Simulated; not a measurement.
## One crystal, many levels of theory: GaS/GaS (GaSe type bilayer)

Aim: the gap of GaS/GaS (GaSe type bilayer) at several levels of theory on one structure, with the time that each takes.

Main program and level: unnamed code; density functionals, hybrids and G0W0, plane waves, PAW.

## (1) The structure

The cell holds 8 atoms: 4 Ga and 4 S. Cell: a = 3.591 Å, b = 3.591 Å, c = 49.100 Å, α = 90.0°, β = 90.0°, γ = 120.0°. Regions: layer 1 (GaS), 4 atoms (2 Ga and 2 S); layer 2 (GaS), 4 atoms (2 Ga and 2 S). Vacuum lies along c.

The structure was relaxed with PBE-D3(BJ). The runs that relaxed it are not among those shown. The Coulomb interaction is cut off across the vacuum.

## (2) PBE on the 6×6×1 mesh

The cheap functional maps the bands first; the places of the edges decide which points the dearer methods must see.

This step: DFT, PBE, plane waves, PAW; PAW set soft_1.

Input file input.yaml:

```yaml
crystal:
  lattice:
    - [3.5909812061, 0.0, 0.0]
    - [-1.795490603, 3.109880949, 0.0]
    - [0.0, 0.0, 49.1]
  atoms:
    - { symbol: Ga, position: [0.3333333333, 0.6666666667, 0.4404064274] }
    - { symbol: Ga, position: [0.3333333333, 0.6666666667, 0.3905247651] }
    - { symbol: S, position: [0.6666666667, 0.3333333333, 0.4626274404] }
    - { symbol: S, position: [0.6666666667, 0.3333333333, 0.3682742222] }
    - { symbol: Ga, position: [0.0, 0.0, 0.6094752349] }
    - { symbol: Ga, position: [0.0, 0.0, 0.5595935726] }
    - { symbol: S, position: [0.6666666667, 0.3333333333, 0.6317257778] }
    - { symbol: S, position: [0.6666666667, 0.3333333333, 0.5373725596] }
  periodic: [true, true, false]
kpoints:
  mp_grid: { grid: [6, 6, 1] }
  band_path:
    path:
      - [0, 0, 0]
      - [0.5, 0, 0]
      - [0.3333333333333, 0.3333333333333, 0]
      - [0, 0, 0]
    npoints: 10
hamiltonian:
  xc: pbe
  pseudopotentials: { kind: paw, paw: { folder: soft_1 } }
scf:
  occupations: { method: fermi_dirac, width: 0.02 }
  n_extra_bands: 6
output:
  eigenvalues: true
  write_density: true
  write_potential: true
  elf: true
  volumetric_format: npy
```

Run with:

```sh
$ dft run input.yaml --threads 4 --pin off --max-ram 17510MiB --backend cpu --events-out ev --progress --plain --runs-dir out
```

Numbers of over 12 decimals in the logs are rounded to 6 here.

The log of the run:

```text
scf.n_extra_bands = 6 over 38 filled bands (N_el = 76.0): the run solves 44 bands
Engine: dft, aarch64-unknown-linux-gnu
Pseudopotentials: kind: paw
Pseudopotential: Ga, paw, valence charge 13, recommended cutoff 420 eV (normal), soft_1/Ga.paw
Pseudopotential: S, paw, valence charge 6, recommended cutoff 420 eV (normal), soft_1/S.paw
Functional definition: PBE
  parameter kappa = 0.804
  parameter beta = 0.066725
  exchange = pbe_x(kappa = kappa, mu = beta*pi^2/3)
  correlation = pbe_c(beta = beta)
Crystal: 8 atoms, lattice volume = 548.325 Å³
Basis set: ecut = 420 eV, 10533 PW (Γ)
Bands: 44, of which v1, the nominal top of the filled ones, is band 38 counted from 1 (37 counted from 0)
Symmetry: 12 space group operations
Space group: P-3m1 (ITA 164), of the structure as read, at distance tolerance 8.2e-5 Å
k-points: 7 of 36
Non-local potential: Ga, projectors of the file, l = 0: 2, l = 1: 2, l = 2: 3, l = 3: 1
Non-local potential: S, projectors of the file, l = 0: 2, l = 1: 2, l = 2: 1
PAW form: soft (Blöchl's): semilocal exchange-correlation on the pseudo side does not see the compensation charge
PAW one-centre angular grid: Ga, 590 points (default); XC on 64 Gauss nodes
PAW one-centre angular grid: S, 110 points (default); XC on 64 Gauss nodes
Initial density: superposition of atomic densities (neutral atoms: chi_scale 0, normalization atom)
Initial wavefunctions: pseudopotential atomic-orbital guess
Functional: x = pbe(κ = 0.804, μ = 0.219515), c = pbe(β = 0.066725)
SCF iter   1: F=—  HF=-18746.431055 eV  |F-HF|=—  |Δ(HF+E_count)|=         —  Δρ=2.46e-2  dr2=3.80e0  ethr=3.10e-3  ⟨swp⟩=12.4  Hψ=1845  notcnv=0
preconditioner: auto → Resta (q_TF=auto, 1.963 Å⁻¹)  ε∞=2.1  [insulator: Δε(μ)=2.436 eV  Ē_g=13.327 eV  σ=0.020 eV  W_gap=1.00  n_scr=30 (ndim 8)  ℏωp=13.8 eV  f_vac=0.661  D(μ)=0.00/eV (n_scr^D=0)  ε∞_Penn≈2.1  vacuum switching on, ρ_ref=1.3e-2 e/Å³]
SCF iter   2: F=—  HF=-18745.609146 eV  |F-HF|=—  |Δ(HF+E_count)|=   8.22e-1  Δρ=1.30e-2  dr2=7.34e-1  ethr=3.10e-3  ⟨swp⟩=5.0  Hψ=810  notcnv=0  defer=14
SCF iter   3: F=—  HF=-18745.557940 eV  |F-HF|=—  |Δ(HF+E_count)|=   5.12e-2  Δρ=5.63e-3  dr2=1.67e-1  ethr=9.66e-4  ⟨swp⟩=4.3  Hψ=666  notcnv=0  defer=14
SCF iter   4: F=—  HF=-18745.546394 eV  |F-HF|=—  |Δ(HF+E_count)|=   1.15e-2  Δρ=1.57e-3  dr2=9.40e-3  ethr=2.20e-4  ⟨swp⟩=3.7  Hψ=732  notcnv=0  defer=14
SCF iter   5: F=—  HF=-18745.547026 eV  |F-HF|=—  |Δ(HF+E_count)|=   6.33e-4  Δρ=3.40e-4  dr2=5.77e-4  ethr=1.24e-5  ⟨swp⟩=2.6  Hψ=665  notcnv=0  defer=14
SCF iter   6: F=—  HF=-18745.546869 eV  |F-HF|=—  |Δ(HF+E_count)|=   1.57e-4  Δρ=1.50e-4  dr2=2.43e-4  ethr=7.59e-7  ⟨swp⟩=3.0  Hψ=759  notcnv=0  defer=14
SCF iter   7: F=—  HF=-18745.546983 eV  |F-HF|=—  |Δ(HF+E_count)|=   1.14e-4  Δρ=9.29e-5  dr2=3.33e-4  ethr=3.20e-7  ⟨swp⟩=3.1  Hψ=618  notcnv=0  defer=14
SCF iter   8: F=—  HF=-18745.546956 eV  |F-HF|=—  |Δ(HF+E_count)|=   2.71e-5  Δρ=2.52e-5  dr2=1.16e-5  ethr=3.20e-7  ⟨swp⟩=2.7  Hψ=408  notcnv=0  defer=14
SCF iter   9: F=—  HF=-18745.546978 eV  |F-HF|=—  |Δ(HF+E_count)|=   2.22e-5  Δρ=1.47e-5  dr2=1.14e-6  ethr=1.53e-8  ⟨swp⟩=3.3  Hψ=703  notcnv=0  defer=14
SCF iter  10: F=-18745.546978 eV  HF=-18745.546978 eV  |F-HF|=3.20e-8  |Δ(HF+E_count)|=   2.34e-7  Δρ=2.58e-6  dr2=4.60e-8  ethr=1.32e-10  ⟨swp⟩=14.6  Hψ=1739  notcnv=0
SCF 1 converged in 10 iterations: F = -18745.546978 eV  dr2 = 4.60e-8
[...]
NSCF: frozen V_eff on 31 k-points
WARN: The output density's exchange-correlation potential varies sharply where the density is thin. Do not read a vacuum level from v_tot or v_xc, or from such a field of the output density. On a cell that repeats whose density bears no net charge and no dipole along the vacuum's axis use v_es (v_loc + v_h of the components); under efield.dipole_correction with no amplitude use v_es + v_field, which holds any externa [...]
SCF converged after 10 iterations
Free energy (F): -18745.546978 eV
Harris-Foulkes:  -18745.546978 eV  (|F-HF|=3.20e-8)
Internal energy: -18745.546978 eV  (E = F + TS)
E sigma→0 (E₀):  -18745.546978 eV
Fermi energy:    -4.925232 eV
--- Per-component energies (eV) ---
  E_band       = -1218.481763
  E_kinetic    = 867.667016
  E_local      = -340609.096377  (includes V_loc(G=0)·N_el)
  E_nonlocal   = -233.469855
  E_hartree    = 170488.055197
  E_xc         = -607.491139
  E_vxc        = -552.668788  (∫ρ·V_xc dr)
  E_paw        = -10400.442747  (= ΣΔE_a)
  E_vpaw       = -1667.039860  (= ΣTr[D̂ρ^β])
  E_aug_tail   = -0.000837  (compensation charges beyond the density's cutoff)
  E_ewald      = 161749.231766
  E_smearing   = -0.000000  (= −TS)
  E_closure    = 0.000000  (closes the sum)
  Σ components = -18745.546978   (vs F -18745.546978, Δ=0.00e0)
--- Band table (eV; the first three rows and the last of 7) ---
  k-point 0: bands = [... 34 lower, -6.9800, -6.9800, -6.6123, -6.1023, -3.7567, -3.5081, -2.6287, -2.5739, ... 2 higher]
  k-point 1: bands = [... 34 lower, -7.3542, -7.3308, -6.4560, -6.0510, -2.7803, -2.6332, -2.3795, -2.3202, ... 2 higher]
  k-point 2: bands = [... 34 lower, -7.9339, -7.9083, -6.8035, -6.5836, -3.5808, -3.4279, -3.0471, -3.0212, ... 2 higher]
  k-point 6: bands = [... 34 lower, -7.9621, -7.6260, -7.6260, -7.6225, -3.5347, -3.5347, -2.3816, -2.3816, ... 2 higher]
```

It took 18 s on 4 threads of Arm Neoverse N1, shared host; peak memory 1 GiB; 71 s of CPU time.

In the SCF lines HF is the Harris–Foulkes energy and dr2 the Hartree energy of the density residual, in eV; the loop may stop once dr2 is under the threshold and the program's other checks hold. Hψ counts applications of the Hamiltonian.

Numbers from this step:

```yaml
filled_bands: 38
gap: 2.227 eV
valence_top_at: k = (0.067, 0.067, 0.000)
conduction_bottom_at: M
least_direct_gap: 2.346 eV
cell_height: 49.10 Å
thickness_between_outer_atoms: 12.94 Å
ionisation_potential_top_face: 6.040 eV
electron_affinity_top_face: 3.813 eV
```

The gap is indirect, with the least direct gap 0.12 eV higher.

## (3) PBE+SOC on the 6×6×1 mesh

The many-body steps leave out spin-orbit coupling, so its effect is taken from a two-component run, with twice the bands.

This step: DFT, PBE with spin-orbit coupling, plane waves, PAW; PAW set soft_1.

Changes to input.yaml since step 2:

```diff
@@ -19,18 +19,17 @@
     path:
-      - [0, 0, 0]
-      - [0.5, 0, 0]
-      - [0.3333333333333, 0.3333333333333, 0]
-      - [0, 0, 0]
-    npoints: 10
+      - [0.0, 0.0, 0.0]
+      - [0.5, 0.0, 0.0]
+      - [0.3333333333, 0.3333333333, 0.0]
+      - [0.0666666667, 0.0666666667, 0.0]
+    npoints: 1
 hamiltonian:
   xc: pbe
-  pseudopotentials: { kind: paw, paw: { folder: soft_1 } }
+  pseudopotentials: { kind: paw_fr, paw: { folder: soft_1 } }
 scf:
-  occupations: { method: fermi_dirac, width: 0.02 }
-  n_extra_bands: 6
+  occupations: { method: fixed }
+  n_extra_bands: 12
+magnetization:
+  noncollinear: true
+  spin_orbit: true
 output:
   eigenvalues: true
-  write_density: true
-  write_potential: true
-  elf: true
-  volumetric_format: npy
```

The log of the run:

```text
[...]
non-collinear run that drives no moment, with spin-orbit: no starting moment large enough to seed its density (crystal.atoms[].spin), no starting occupations that ask for one, no magnetisation constraint and no magnetic field, so the semilocal B_xc is pinned to zero
Crystal: 8 atoms, lattice volume = 548.325 Å³
Basis set: ecut = 420 eV, 10533 PW (Γ)
Bands: 88, of which v1, the nominal top of the filled ones, is band 76 counted from 1 (75 counted from 0)
Symmetry: 12 space group operations + 12 with time reversal
[...]
k-points: 7 of 36
Projection manifold: j_resolved (fully-relativistic pseudo-atomic orbitals)
[...]
SCF iter   1: F=—  HF=-18746.760256 eV  |F-HF|=—  |Δ(HF+E_count)|=         —  Δρ=2.46e-2  dr2=3.75e0  dr2_m=0.00e0 (ungated)  ethr=3.10e-3  |M|=0.00e0 ∫|m|=0.00e0 μB  |m|>n=0.0e0 m-floor=0.0e0 τ_xc=0.0e0  β_m=0.30  ⟨swp⟩=6.9  Hψ=1667  notcnv=0  defer=50
[...]
site 3: m = (+0.0000, +0.0000, +0.0000) μB, |m| = 0.0000 μB  (R = 0.97 Å)
  site 4: m = (+0.0000, +0.0000, +0.0000) μB, |m| = 0.0000 μB  (R = 0.97 Å)
  site 5: m = (+0.0000, +0.0000, +0.0000) μB, |m| = 0.0000 μB  (R = 0.97 Å)
  site 6: m = (+0.0000, +0.0000, +0.0000) μB, |m| = 0.0000 μB  (R = 0.97 Å)
  site 7: m = (+0.0000, +0.0000, +0.0000) μB, |m| = 0.0000 μB  (R = 0.97 Å)
Free energy (F): -18745.889099 eV
[...]
Internal energy: -18745.889099 eV  (E = F + TS)
E sigma→0 (E₀):  -18745.889099 eV
Fermi energy:    -6.050001 eV
[...]
--- Band table (eV; the first three rows and the last of 7) ---
  k-point 0: bands = [... 72 lower, -6.6070, -6.6070, -6.0997, -6.0997, -3.7561, -3.7561, -3.5076, -3.5076, ... 8 higher]
  k-point 1: bands = [... 72 lower, -6.4545, -6.4545, -6.0500, -6.0500, -2.7797, -2.7797, -2.6329, -2.6329, ... 8 higher]
  k-point 2: bands = [... 72 lower, -6.8026, -6.8026, -6.5828, -6.5828, -3.5806, -3.5806, -3.4277, -3.4277, ... 8 higher]
  k-point 6: bands = [... 72 lower, -7.6218, -7.6218, -7.6161, -7.6161, -3.5441, -3.5441, -3.5238, -3.5238, ... 8 higher]
[key lines of the parts left out:]
SCF converged after 10 iterations
Magnetization: |M| = 0.0000 μB,  M = (+0.0000, +0.0000, +0.0000) μB
```

Run time: 76 s. Hardware: 4 threads; peak memory 2.9 GiB.

This step gave:

- gap: 2.226 eV
- valence top at: k = (0.067, 0.067, 0.000)
- conduction bottom at: M
- least direct gap: 2.344 eV
- cell height: 49.10 Å
- thickness between outer atoms: 12.94 Å
- ionisation potential (top face): 6.038 eV
- electron affinity (top face): 3.813 eV

The gap is that of PBE.

## (4) HSE06 on the 6×6×1 mesh

HSE06 mixes in a quarter of exact exchange at short range. Exchange couples all pairs of k points, which makes a full band path dear, so levels are read on the mesh and at chosen points.

This step: DFT, HSE06, plane waves, PAW; PAW set soft_1.

Changes to input.yaml since step 3:

```diff
@@ -25,10 +25,7 @@
 hamiltonian:
-  xc: pbe
-  pseudopotentials: { kind: paw_fr, paw: { folder: soft_1 } }
+  xc: hse06
+  pseudopotentials: { kind: paw, paw: { folder: soft_1 } }
 scf:
   occupations: { method: fixed }
-  n_extra_bands: 12
-magnetization:
-  noncollinear: true
-  spin_orbit: true
+  n_extra_bands: 6
 output:
```

The log of the run:

```text
[...]
davidson cushion auto → on  (no smearing: the cushion is to keep the highest requested band from converging to the state above it; pin scf.eigensolver.cushion to override)
Crystal: 8 atoms, lattice volume = 548.325 Å³
Basis set: ecut = 420 eV, 10533 PW (Γ)
Bands: 44, of which v1, the nominal top of the filled ones, is band 38 counted from 1 (37 counted from 0)
[... 1 set-up line as in the run before ...]
[...]
k-points: 7 of 36
[...]
k-point 0: bands = [... 34 lower, -7.6734, -7.6734, -7.2217, -6.6851, -3.3379, -3.0777, -2.2140, -2.1495, ... 2 higher]
  k-point 1: bands = [... 34 lower, -8.0791, -8.0537, -7.0736, -6.6462, -2.3104, -2.1568, -2.0214, -1.9428, ... 2 higher]
  k-point 2: bands = [... 34 lower, -8.7131, -8.6854, -7.4429, -7.2043, -3.3772, -3.2148, -2.6087, -2.5894, ... 2 higher]
  k-point 6: bands = [... 34 lower, -8.8046, -8.4328, -8.2958, -8.2958, -3.4139, -3.4139, -1.8773, -1.8773, ... 2 higher]
  the weakly bound empty levels are not read free of the cell's end (exact_exchange)
[key lines of the parts left out:]
Free energy (F): -18749.893546 eV
Fermi energy:    -6.646191 eV
```

Wall time 6.1 min (4 threads); peak memory 9.7 GiB; 23 min of CPU time.

This step gave:

- gap: 2.973 eV
- valence top at: k = (0.067, 0.067, 0.000)
- conduction bottom at: M
- least direct gap: 3.347 eV
- ionisation potential (top face): 6.631 eV
- electron affinity (top face): 3.659 eV

The gap stands +0.75 eV against PBE.

## (5) G0W0@PBE, 6×6×1 mesh, 507 empty bands, screening to 55 eV, PAW set soft_1 files

G0W0 replaces the xc potential by the self-energy, built once from these orbitals. Only a window of levels is corrected, while the sums run over the empty bands that the input names. This step takes PAW set soft_1 files.

This step: G0W0 on PBE, plane waves, PAW; PAW set soft_1.

Changes to input.yaml since step 4:

```diff
@@ -17,11 +17,4 @@
   mp_grid: { grid: [6, 6, 1] }
-  band_path:
-    path:
-      - [0.0, 0.0, 0.0]
-      - [0.5, 0.0, 0.0]
-      - [0.3333333333, 0.3333333333, 0.0]
-      - [0.0666666667, 0.0666666667, 0.0]
-    npoints: 1
 hamiltonian:
-  xc: hse06
+  xc: pbe
   pseudopotentials: { kind: paw, paw: { folder: soft_1 } }
@@ -29,4 +22,8 @@
   occupations: { method: fixed }
-  n_extra_bands: 6
-output:
-  eigenvalues: true
+  convergence: { dr2_threshold: 1.0e-10 }
+gw:
+  n_empty_bands: 507
+  ecut_chi: 55.0
+  qp_bands: [v2, c2]
+  qp_kpoints: band_edges
+  screening: { model: contour_deformation }
```

The log of the run:

```text
[...]
Crystal: 8 atoms, lattice volume = 548.325 Å³
Basis set: ecut = 420 eV, 10533 PW (Γ)
Bands: 46, of which v1, the nominal top of the filled ones, is band 38 counted from 1 (37 counted from 0)
[... 1 set-up line as in the run before ...]
[...]
k-points: 7 of 36
[...]
1    40     -2.6332   -10.5174    -3.6346   -15.1821  0.7743    -1.5845    -1.6032  root
[...]
6    37     -7.6261   -15.8814     1.7959   -13.4343  0.7626    -8.2851    -8.2773  root
     6    38     -7.6225   -18.1349     2.6462   -14.9204  0.7369    -8.1984    -8.1909  root
     6    39     -3.5347    -7.3592    -3.2510   -11.0448  0.7883    -3.0974    -3.1001  root
     6    40     -3.5347    -7.3592    -3.2510   -11.0448  0.7883    -3.0974    -3.1001  root
[key lines of the parts left out:]
SCF converged after 13 iterations
Free energy (F): -18745.546978 eV
Fermi energy:    -6.051063 eV
```

Wall time 12 min (4 threads); peak memory 4.4 GiB; 45 min of CPU time.

Numbers from this step:

```
bands summed                                 : 545
plane waves in the screening matrix          : 503
G0W0 gap on the mesh                         : 3.253 eV
k of the valence top                         : 0, 0.1667, 0
k of the conduction bottom                   : 0, -0.5, 0
starting gap on the mesh                     : 2.238 eV
least direct G0W0 gap on the computed points : 3.723 eV
```

The gap on the mesh goes from 2.24 eV to 3.25 eV, a correction of +1.02 eV. Between the two edge states, bare exchange in place of the xc potential would open the gap by 5.95 eV, and correlation takes back 4.94 eV.

## (6) All levels together

Times are wall times on 4 threads of Arm Neoverse N1, shared host, good to a factor of about two. G0W0 rows are gaps on the mesh, lowered by the amount that the mesh misses the start's edges, a rough step that assumes the same correction there, and left as they are where G0W0 moved an edge. Each GW time includes its own self-consistent start, and the row with a band path holds that path's cost.

```
   level   mesh  empty bands, cutoff  gap (eV)  least direct gap (eV)     time
     PBE  6×6×1                    -      2.23                   2.35     18 s
 PBE+SOC  6×6×1                    -      2.23                   2.34     76 s
   HSE06  6×6×1                    -      2.97                   3.35  6.1 min
G0W0@PBE  6×6×1           507, 55 eV      3.24                      -   12 min
```

## (7) Outcome

```yaml
pbe: 2.23 eV
pbe_soc: 2.23 eV
hse06: 2.97 eV
g0w0_pbe: 3.24 eV (545 bands)
how_g0w0_is_read: gap on the mesh, lowered by the amount that the mesh misses the start's edges, a rough step that assumes the same correction there
known_limits: not at the basis limit; coarse mesh for a sheet; no spin-orbit coupling
```

In words: No functional comes within 0.25 eV of G0W0@PBE. Of the functionals, HSE06 lies nearest G0W0@PBE (−0.27 eV). Spin-orbit coupling changes the PBE gap by −0.001 eV; only rows marked SOC hold it. Bands and cutoff are finite, so the gap is not at the basis limit. The miss can reach some tenths of an eV and take either sign; the mesh is an error of its own. The mesh in the plane is coarse for a sheet; gap and any exciton binding can still move on denser ones.

[Paths, hosts, dates, memory and timing lines, banners, echoed tables and standing remarks are left out of the program output.]

[Logs are printed without paths, hosts, clocks, repeated set-up lines and the standing remarks that a program may print on its own settings, such as how far it seeks lower states.]

[Runs of the session that timed out or met a known fault of the program may be left out.]

[Cells called generated may have been cut or substituted from an entry of the Crystallography Open Database or the Materials Project.]

[Hosts, paths, dates, database ids (printed as entryN), source tags and the programs' standing remarks are cut or masked in the printed files.]
